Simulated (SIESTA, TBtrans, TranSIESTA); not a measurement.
# Green-function transport: Re chain with one bond drawn out by 0.3 Å, first of a series, part 2 of 5

Aim: the trend of the conductance over a series that starts from Re chain with one bond drawn out by 0.3 Å. The current runs along the third cell vector; the first and last atoms are layers of the leads.

SIESTA 5.4.2, TranSIESTA 5.4.2 and TBtrans 5.4.2; LDA, numerical atomic orbitals (DZP), PseudoDojo norm-conserving files converted to PSML; Green functions with half-infinite leads (the session's first sound run).

So far. Step 2 (One principal layer of the lead): SIESTA lists orbital radii in bohr. The longest on the lead's atoms, 6.36 bohr, is 3.36 Å, so two such orbitals overlap up to 6.73 Å; the nearest atoms of layers two apart are 11.25 Å apart. The projectors of the pseudopotentials let the Hamiltonian reach a little farther than the overlap. Step 3 (Self-consistent junction, 0 V, case stretch 0.3 Å): The open region is not held to a fixed charge; it ends 0.0052 electron over neutrality, which is small.

## (4) Transmission at zero bias, case stretch 0.3 Å

This step: LDA, numerical atomic orbitals (DZP), PseudoDojo norm-conserving files converted to PSML; open system by non-equilibrium Green functions (TBtrans 5.4.2).

T(E) comes from the Green function of the saved Hamiltonian with both leads attached, energy by energy.

The input, TBT.fdf:

```
TS.Voltage 0 eV
%block TBT.k
  1 0 0 0.0
  0 1 0 0.0
  0 0 1 0.0
%endblock TBT.k
%block TBT.Contour.line
  from -2.0125 eV to 2.0125 eV
  delta 0.025 eV
  method mid-rule
%endblock TBT.Contour.line
TBT.T.Bulk true
TBT.DOS.Gf true
TBT.T.Eig 3
TBT.Elecs.Eta 0.0001 eV
TBT.DOS.A true
TBT.Current.Orb true
%include DEV.fdf
```

Command:

```
> OMP_NUM_THREADS=1 mpirun -n 4 tbtrans TBT.fdf > s0.tbt0.out
```

Output:

```text
[set-up: chosen lines alone; mixer, timer, moment and ruler lines and repeats of a warning are left out throughout]
                           *  WELCOME TO TBtrans  *
reinit: Reading from file TBT.fdf
reinit: System Label: DEV
tbt: Number of transport k-points = 1
tbt: Electronic temperature (reference)             =  300.0000 K
tbt: No applied bias
tbt:           >> Electrodes <<
tbt: >> Left
tbt:   Chemical shift                               =    0.000000 eV
tbt:   Electronic temperature                       =  300.000000 K
tbt:   Electrode self-energy imaginary Eta          =  0.1000E-03 eV
tbt: >> Right
tbt:   Chemical shift                               =    0.000000 eV
tbt:   Electronic temperature                       =  300.000000 K
tbt:   Electrode self-energy imaginary Eta          =  0.1000E-03 eV
ts:              >> TBtrans contour <<
 Left principal cell is perfect!
 Right principal cell is perfect!
Region (4): [A]-device
  [ 5 -- 8 ]
  [ 1 -- 4 ]
  [ 5 -- 6 ]
  [ 9 -- 12 ]
  [ 7 -- 8 ]
Region (3): [TRI] device region
tbt: [memory] sum of electrode and sparse: 1.015 MB
tbt: Estimated file size of DEV.TBT.nc: 3.271 MB
[...]
Currents (ensure entire Fermi function window):
Left -> Right, V [V] / I [A]:  0.00000     V /  0.00000     A
Left -> Right, V [V] / P [W]:  0.00000     V /  0.00000     W
```

It took 2.4 s on 4 MPI ranks of Arm Neoverse V2, shared host; peak memory 0.18 GiB.

Numbers from this step:

```yaml
transmission_at_the_fermi_level: 4.946
open_channels_of_the_lead: 5.998
conductance: 4.944 G₀
thermopower: -0.9266 μV/K
```

One spin. Table of transmission by energy, zero at the Fermi level:

energy (eV), transmission and a bar from the least value:
```
   -2.000       2.77 
   -1.800       2.90 ##
   -1.600       3.02 ###
   -1.400       3.12 #####
   -1.200       3.21 ######
   -1.000       3.93 ###############
   -0.800       4.19 ###################
   -0.600       4.39 #####################
   -0.400       4.59 ########################
   -0.200       4.79 ###########################
    0.000       4.95 #############################
    0.200       5.03 ##############################
    0.275       5.04 ##############################
    0.400       5.01 ##############################
    0.600       4.83 ###########################
    0.800       4.35 #####################
    1.000       3.60 ###########
    1.200       3.48 #########
    1.400       3.42 #########
    1.600       3.30 #######
    1.800       2.98 ###
    2.000       2.81 #
```

Mulliken DOS an atom, one spin over height of the atomic layer and energy from the Fermi level.

Values in states/eV, 22 rows by 4 columns, each cell a mean:
```
0.30 0.32 0.32 0.30
0.59 0.47 0.47 0.59
0.61 0.50 0.50 0.61
0.56 0.49 0.49 0.56
0.51 0.49 0.49 0.51
1.06 0.74 0.74 1.06
2.00 1.39 1.39 2.00
1.61 1.52 1.52 1.61
1.19 1.50 1.50 1.19
0.88 1.47 1.47 0.88
0.67 1.46 1.46 0.67
0.57 1.46 1.46 0.57
0.60 1.47 1.47 0.60
0.80 1.48 1.48 0.80
1.19 1.49 1.49 1.19
1.81 1.52 1.52 1.81
2.46 1.53 1.53 2.46
0.55 0.70 0.70 0.55
0.34 0.62 0.62 0.34
0.39 0.64 0.64 0.39
0.47 0.66 0.66 0.47
0.57 0.68 0.68 0.57
```
Columns: height of the atomic layer (Å) from 10.1 to 17.2 (not evenly spaced); rows upwards: energy from the Fermi level (eV) from -2 to 2.

One spin. Open channels of the lead against energy, zero at the Fermi level:

```csv
energy (eV),open channels of the lead
-2.000,4.00
-1.900,4.00
-1.800,4.00
-1.700,4.00
-1.600,4.00
-1.500,4.00
-1.400,4.00
-1.300,4.00
-1.200,4.00
-1.100,5.99
-1.000,6.00
-0.900,6.00
-0.800,6.00
-0.700,6.00
-0.600,6.00
-0.500,6.00
-0.400,6.00
-0.300,6.00
-0.200,6.00
-0.100,6.00
0.000,6.00
0.100,6.00
0.200,6.00
0.300,6.00
0.400,6.00
0.500,6.00
0.600,6.00
0.700,6.00
0.800,6.00
0.900,6.00
1.000,5.99
1.100,4.00
1.200,4.00
1.300,4.00
1.400,4.00
1.500,4.00
1.600,4.00
1.700,4.00
1.800,4.00
1.900,3.00
2.000,3.00
```

One spin; device region. Density of states, device against energy, zero at the Fermi level; read off at these points:

```csv
energy (eV),"density of states, device (states/eV)"
-2.00,2.59
-1.80,2.32
-1.60,2.10
-1.40,1.92
-1.20,1.80
-1.05,8.49
-1.00,8.24
-0.80,6.41
-0.60,5.13
-0.40,4.37
-0.20,4.06
0.00,4.12
0.20,4.48
0.40,5.11
0.60,6.05
0.80,6.89
0.82,6.89
1.00,4.33
1.20,2.00
1.40,2.12
1.60,2.24
1.80,2.10
2.00,1.24
```

The eigenchannel transmission by energy, zero at the Fermi level:

```csv
energy (eV),channel 1,channel 2 = channel 3
-2.000,0.997,0.673
-1.900,0.998,0.691
-1.800,0.998,0.708
-1.700,0.999,0.724
-1.600,0.999,0.739
-1.500,0.999,0.753
-1.400,1.000,0.766
-1.300,1.000,0.779
-1.200,1.000,0.790
-1.100,1.000,0.801
-1.000,1.000,0.811
-0.900,1.000,0.820
-0.800,1.000,0.829
-0.700,1.000,0.836
-0.600,1.000,0.843
-0.500,1.000,0.850
-0.400,1.000,0.856
-0.300,1.000,0.861
-0.200,1.000,0.865
-0.100,1.000,0.869
0.000,1.000,0.873
0.100,1.000,0.876
0.200,1.000,0.879
0.300,1.000,0.881
0.400,1.000,0.883
0.500,1.000,0.885
0.600,1.000,0.887
0.700,0.999,0.888
0.800,0.999,0.889
0.900,0.999,0.890
1.000,0.999,0.891
1.100,0.999,0.892
1.200,0.999,0.893
1.300,0.999,0.893
1.400,0.999,0.894
1.500,0.999,0.895
1.600,0.999,0.896
1.700,0.999,0.898
1.800,0.999,0.899
1.900,1.000,0.902
2.000,1.000,0.904
```

The conductance is 4.94 G0. The largest eigenchannels at the Fermi level pass 1.00, 0.87 and 0.87; of T(E_F) = 4.95, 2.2 runs in channels that were not listed. By hand: With G0 = 2e²/h = 77.48 µS, G = 4.94 × 77.48 µS = 383 µS, a resistance of 2.61 kΩ. Mott's formula S = −(π²k²T/3e) d ln T/dE has the factor 7.33 µV/K × eV at 300 K; T(−0.05 eV) = 4.912 and T(+0.05 eV) = 4.975 give a slope of 0.127 per eV and S ≈ -0.933 µV/K, against -0.927 from the full integral.

## (5) The open system under bias, case stretch 0.3 Å

This step: LDA, numerical atomic orbitals (DZP), PseudoDojo norm-conserving files converted to PSML; open system by non-equilibrium Green functions (TranSIESTA 5.4.2).

The lower lead's level is set to +0.25 eV and the upper one's to -0.25 eV. The run starts from the density of the voltage before, since a large jump in bias often fails to converge.

The input, DEV.fdf:

```
SystemLabel DEV
NumberOfAtoms 12
NumberOfSpecies 1
%block ChemicalSpeciesLabel
  1 75 Re
%endblock ChemicalSpeciesLabel
LatticeConstant 1.0 Ang
%block LatticeVectors
  9.000000 0.000000 0.000000
  0.000000 9.000000 0.000000
  0.000000 0.000000 27.300000
%endblock LatticeVectors
AtomicCoordinatesFormat Ang
%block AtomicCoordinatesAndAtomicSpecies
  4.500000 4.500000 1.125000 1
  4.500000 4.500000 3.375000 1
  4.500000 4.500000 5.625000 1
  4.500000 4.500000 7.875000 1
  4.500000 4.500000 10.125000 1
  4.500000 4.500000 12.375000 1
  4.500000 4.500000 14.925000 1
  4.500000 4.500000 17.175000 1
  4.500000 4.500000 19.425000 1
  4.500000 4.500000 21.675000 1
  4.500000 4.500000 23.925000 1
  4.500000 4.500000 26.175000 1
%endblock AtomicCoordinatesAndAtomicSpecies
XC.Functional LDA
XC.Authors PW92
PAO.BasisSize DZP
PAO.EnergyShift 0.01 Ry
PAO.SplitNorm 0.15
Mesh.Cutoff 300 Ry
ElectronicTemperature 300 K
Spin non-polarized
MaxSCFIterations 120
SCF.MustConverge true
SCF.DM.Tolerance 0.002
SCF.H.Tolerance 0.03 eV
TS.SCF.DM.Tolerance 0.0001
TS.SCF.H.Tolerance 3.675e-04 Ry
SCF.Mixer.Method Pulay
SCF.Mixer.Weight 0.1
SCF.Mixer.History 4
WriteMullikenPop 1
%block kgrid.MonkhorstPack
  1 0 0 0.0
  0 1 0 0.0
  0 0 6 0.0
%endblock kgrid.MonkhorstPack
%block TS.Elecs
  Left
  Right
%endblock TS.Elecs
%block TS.Elec.Left
  HS ELEC.TSHS
  DM-init bulk
  chemical-potential Left
  semi-inf-direction -A3
  electrode-position 1
  bulk true
  Eta 0.0001 eV
  Out-of-core true
  tbt.Out-of-core false
%endblock TS.Elec.Left
%block TS.Elec.Right
  HS ELEC.TSHS
  DM-init bulk
  chemical-potential Right
  semi-inf-direction +A3
  electrode-position end -1
  bulk true
  Eta 0.0001 eV
  Out-of-core true
  tbt.Out-of-core false
%endblock TS.Elec.Right
%block TS.ChemPots
  Left
  Right
%endblock TS.ChemPots
%block TS.ChemPot.Left
  mu V/2
  contour.eq
    begin
      C-Left
      T-Left
    end
%endblock TS.ChemPot.Left
%block TS.Contour.C-Left
  part circle
  from -110.0 eV + V/2 to -10 kT + V/2
  points 40
  method g-legendre
%endblock TS.Contour.C-Left
%block TS.Contour.T-Left
  part tail
  from prev to inf
  points 10
  method g-fermi
%endblock TS.Contour.T-Left
%block TS.ChemPot.Right
  mu -V/2
  contour.eq
    begin
      C-Right
      T-Right
    end
%endblock TS.ChemPot.Right
%block TS.Contour.C-Right
  part circle
  from -110.0 eV - V/2 to -10 kT - V/2
  points 40
  method g-legendre
%endblock TS.Contour.C-Right
%block TS.Contour.T-Right
  part tail
  from prev to inf
  points 10
  method g-fermi
%endblock TS.Contour.T-Right
TS.Elecs.Neglect.Principal true
TS.Contours.Eq.Pole 2.5 eV
%block TS.Contours.nEq
  neq
%endblock TS.Contours.nEq
%block TS.Contour.nEq.neq
  part line
  from -|V|/2 - 5 kT to |V|/2 + 5 kT
  delta 0.02 eV
  method mid-rule
%endblock TS.Contour.nEq.neq
SaveElectrostaticPotential true
DM.UseSaveDM true
SolutionMethod transiesta
TS.Voltage 0.5 eV
TS.SCF.dQ.Converge false
TS.Contours.nEq.Eta 0.005 eV
```

Command:

```
> OMP_NUM_THREADS=1 mpirun -n 4 siesta DEV.fdf > s0.scf0.5.out
```

Output:

```text
[set-up: chosen lines alone; mixer, timer, moment and ruler lines and repeats of a warning are left out throughout]
                           *  WELCOME TO SIESTA  *
reinit: Reading from file DEV.fdf
reinit: System Label: DEV
Semicore shell(s) with  8 electrons included in the valence for Re
# WARNING: This information might be incomplete!
siesta: System type = chain
initatomlists: Number of atoms, orbitals, and projectors:     12   228   384
redata: Spin configuration                          = none
redata: Mesh Cutoff                                 =   300.0000 Ry
redata: Max. number of SCF Iter                     =      120
Total number of electrons:   180.000000
siesta: k-grid: Number of k-points = 4
ts: Voltage                                         =    0.5000 Volts
ts: Electronic temperature                          =  300.000000 K
ts: Solution method                                 =    BTD
ts:           >> Electrodes <<
ts: >> Left
ts:   Semi-infinite direction for electrode         = negative wrt. E3
ts:   Chemical shift                                =    0.250000 eV
ts:   Electronic temperature                        =  300.000000 K
ts:   Bulk H, S in electrode region                 =    T
ts: >> Right
ts:   Semi-infinite direction for electrode         = positive wrt. E3
ts:   Chemical shift                                =   -0.250000 eV
ts:   Electronic temperature                        =  300.000000 K
ts:   Bulk H, S in electrode region                 =    T
ts:            >> Residual contour <<
ts:    Number of poles                              =   16
ts:    Number of poles                              =   16
ts:          >> Equilibrium contour <<
ts:         >> non-Equilibrium contour <<
 Left principal cell is perfect!
 Right principal cell is perfect!
Attempting to read DM, EDM from TSDE file... Succeeded...
                     *  WELCOME TO TRANSIESTA  *
InitMesh: MESH = 96 x 96 x 288 = 2654208
InitMesh: Mesh cutoff (required, used) =   300.000   307.583 Ry
[...]
transiesta: Charge distribution, target =    180.00000
Total charge                  [Q]  :    180.00507
Device                        [D]  :     58.69260
Left                          [E1] :    58.66895
Left                 / device [C1] :     1.32176
Right                         [E2] :    58.66895
Right                / device [C2] :     1.32176
Other                         [O]  :      1.33105
Excess charge                [dQ]  :  5.07186E-03
ts-q:         D        E1        C1        E2        C2         dQ
ts-q:    58.808    58.669     1.371    58.669     1.208  0.563E-01
[...]
iscf     Eharris(eV)        E_KS(eV)     FreeEng(eV)     dDmax    Ef(eV) dHmax(eV)
ts-scf:    1   -34266.351090   -34269.025252   -34269.025252  0.127204 -4.138034  3.483928
ts-q:    58.214    58.669     1.272    58.669     1.337 -0.508E+00
ts-scf:    2   -34255.222706   -34265.397382   -34265.397382  0.347255 -4.138034 10.205890
ts-q:    59.167    58.669     1.334    58.669     1.330  0.500E+00
ts-scf:    3   -34277.259820   -34273.775613   -34273.775613  0.268878 -4.138034  6.141713
ts-q:    58.677    58.669     1.328    58.669     1.301 -0.249E-01
ts-scf:    4   -34267.339094   -34271.045612   -34271.045612  0.120861 -4.138034  0.472652
ts-q:    58.729    58.669     1.320    58.669     1.311  0.289E-01
ts-scf:    5   -34270.885698   -34270.977086   -34270.977086  0.023498 -4.138034  0.624706
ts-q:    58.705    58.669     1.320    58.669     1.309  0.281E-02
ts-scf:    6   -34270.814986   -34270.911743   -34270.911743  0.025698 -4.138034  0.156139
ts-q:    58.696    58.669     1.317    58.669     1.312 -0.489E-02
ts-scf:    7   -34270.660016   -34270.787434   -34270.787434  0.008421 -4.138034  0.263709
ts-q:    58.704    58.669     1.319    58.669     1.310  0.232E-02
ts-scf:    8   -34270.743030   -34270.766867   -34270.766867  0.006875 -4.138034  0.053613
ts-q:    58.707    58.669     1.319    58.669     1.311  0.559E-02
ts-scf:    9   -34270.834040   -34270.800250   -34270.800250  0.002357 -4.138034  0.035069
ts-q:    58.704    58.669     1.318    58.669     1.311  0.223E-02
ts-scf:   10   -34270.690370   -34270.745502   -34270.745502  0.001399 -4.138034  0.031647
ts-q:    58.709    58.669     1.319    58.669     1.312  0.809E-02
ts-scf:   11   -34270.732789   -34270.738721   -34270.738721  0.003352 -4.138034  0.059212
ts-q:    58.706    58.669     1.319    58.669     1.311  0.444E-02
ts-scf:   12   -34270.757755   -34270.748817   -34270.748817  0.002028 -4.138034  0.017902
ts-q:    58.704    58.669     1.319    58.669     1.311  0.274E-02
ts-scf:   13   -34270.721039   -34270.734982   -34270.734982  0.000993 -4.138034  0.031266
ts-q:    58.705    58.669     1.319    58.669     1.311  0.374E-02
ts-scf:   14   -34270.719749   -34270.727350   -34270.727350  0.001012 -4.138034  0.013037
ts-q:    58.705    58.669     1.319    58.669     1.311  0.336E-02
ts-scf:   15   -34270.746425   -34270.736895   -34270.736895  0.000509 -4.138034  0.012427
ts-q:    58.706    58.669     1.319    58.669     1.311  0.495E-02
ts-scf:   16   -34270.760037   -34270.748383   -34270.748383  0.000747 -4.138034  0.017796
ts-q:    58.705    58.669     1.319    58.669     1.311  0.369E-02
ts-scf:   17   -34270.725747   -34270.737151   -34270.737151  0.000250 -4.138034  0.007082
ts-q:    58.705    58.669     1.319    58.669     1.311  0.408E-02
ts-scf:   18   -34270.743103   -34270.740098   -34270.740098  0.000231 -4.138034  0.004029
ts-q:    58.705    58.669     1.319    58.669     1.311  0.381E-02
ts-scf:   19   -34270.737737   -34270.738933   -34270.738933  0.000160 -4.138034  0.006779
ts-q:    58.705    58.669     1.319    58.669     1.311  0.431E-02
ts-scf:   20   -34270.741596   -34270.740245   -34270.740245  0.000206 -4.138034  0.009266
ts-q:    58.705    58.669     1.319    58.669     1.311  0.377E-02
ts-scf:   21   -34270.736116   -34270.738217   -34270.738217  0.000237 -4.138034  0.004669
ts-q:    58.705    58.669     1.319    58.669     1.311  0.410E-02
ts-scf:   22   -34270.744302   -34270.741220   -34270.741220  0.000210 -4.138034  0.005901
ts-q:    58.705    58.669     1.319    58.669     1.311  0.387E-02
ts-scf:   23   -34270.739957   -34270.740624   -34270.740624  0.000182 -4.138034  0.004434
ts-q:    58.705    58.669     1.319    58.669     1.311  0.414E-02
ts-scf:   24   -34270.743407   -34270.741995   -34270.741995  0.000114 -4.138034  0.004478
ts-q:    58.705    58.669     1.319    58.669     1.311  0.383E-02
ts-scf:   25   -34270.738348   -34270.740187   -34270.740187  0.000055 -4.138034  0.004812
SCF Convergence by DM+H criterion
max |DM_out - DM_in|         :     0.0000550447
max |H_out - H_in|      (eV) :     0.0048119690
     Q(TS) - Q(dev)          :     0.0038283589
SCF cycle converged after 25 iterations
[...]
siesta: E_KS(eV) =           -28272.0599
[...]
Max    3.538440    constrained
[...]
Max    3.538440    constrained
[...]
transiesta: Charge distribution, target =    180.00000
Total charge                  [Q]  :    180.00383
Device                        [D]  :     58.70499
Left                          [E1] :    58.66895
Left                 / device [C1] :     1.31871
Right                         [E2] :    58.66895
Right                / device [C2] :     1.31118
Other                         [O]  :      1.33105
Excess charge                [dQ]  :  3.82836E-03
[...]
siesta: Final energy (eV):
siesta:  Band Struct. =   -5828.216223
siesta:       Kinetic =    7850.687920
siesta:       Hartree =   20512.336721
siesta:         Edftu =       0.000000
siesta:       Eso     =       0.000000
siesta:    Ext. field =       0.000000
siesta:         Exch. =   -5083.182434
siesta:         Corr. =    -492.267391
siesta:     Bulk bias =       0.000000
siesta:   Exch.-corr. =   -5575.449826
siesta:  Ion-electron =  -50603.775653
siesta:       Ion-ion =    -455.859041
siesta:       Ekinion =       0.000000
siesta: D3 dispersion =       0.000000
siesta:         Total =  -28272.059879
ts:         E-dN  =      -0.225899
ts:     Band Stru =   -1960.386871
ts:       Kinetic =    2624.853871
ts:      Ion-elec =  -51376.621912
ts:         Total =  -34270.740187
siesta:         Fermi =      -4.138034
siesta: Atomic forces (eV/Ang):
siesta:      1    0.000000   -0.000000   -0.311836
siesta:      2   -0.000000   -0.000000    0.028294
siesta:      3    0.000000    0.000000    0.077506
siesta:      4   -0.000000    0.000000    1.329841
siesta:      5    0.000000    0.000000    0.349178
siesta:      6    0.000000   -0.000000   -0.370705
siesta:      7   -0.000000   -0.000000    0.669214
siesta:      8   -0.000000    0.000000   -3.538440
siesta:      9    0.000000   -0.000000    1.898416
siesta:     10   -0.000000   -0.000000    0.013651
siesta:     11   -0.000000   -0.000000    0.002868
siesta:     12   -0.000000   -0.000000   -0.350864
siesta: ----------------------------------------
siesta:    Tot   -0.000000   -0.000000   -0.202877
[...]
WARNING: BASIS_ENTHALPY and BASIS_HARRIS_ENTHALPY files are deprecated. They will be removed in future releases.
[...]
Mulliken Atomic Populations:
Atom #   charge [q] valence [e]  Species
     1     0.000000   15.000000  Re
     2    -0.000000   15.000000  Re
     3    -0.001142   15.001142  Re
     4     0.007311   14.992689  Re
     5    -0.037636   15.037636  Re
     6     0.018015   14.981985  Re
     7     0.046305   14.953695  Re
     8    -0.046617   15.046617  Re
     9     0.009701   14.990299  Re
    10     0.000235   14.999765  Re
    11     0.000000   15.000000  Re
    12    -0.000000   15.000000  Re
--------------------
 Total    -0.003828
[...]
dhscf: Vacuum level (max, mean) =    0.290648    0.036633 eV
[...]
Job completed
Job completed
```

Elapsed: 12 s, on 4 MPI ranks; peak memory 0.84 GiB.

This step gave:

```
excess charge of the open region : 0.00383 e
```

Electrostatic, mean over the points within 1.5 Å of the atoms' projections. Potential energy less that at 0 V, bias 0.5 V against z:

```csv
z (Å),"potential energy less that at 0 V, bias 0.5 V (eV)"
0,0.250
1,0.241
2,0.232
3,0.224
4,0.216
5,0.210
6,0.209
7,0.220
8,0.241
9,0.208
10,0.0782
11,0.00724
12,0.0892
13,0.0534
14,-0.0528
15,-0.106
16,-0.0126
17,-0.0270
18,-0.192
19,-0.260
20,-0.240
21,-0.219
22,-0.215
23,-0.219
24,-0.225
25,-0.232
26,-0.240
27,-0.249
```

The open region is not held to a fixed charge; it ends 0.0038 electron over neutrality, which is small. Over a third of the bias falls in the electrode layers or within 2 Å of them; a longer scattering region was not tried.

(Continued in part 3 of 5.)

[Logs are printed without paths, hosts, clocks, repeated set-up lines and the standing remarks that a program may print on its own settings, such as how far it seeks lower states.]

[Hosts, paths, dates, database ids (printed as entryN), source tags and the programs' standing remarks are cut or masked in the printed files.]

[The hand estimate by Mott's formula is printed only where it lies within 25 % of the full integral.]
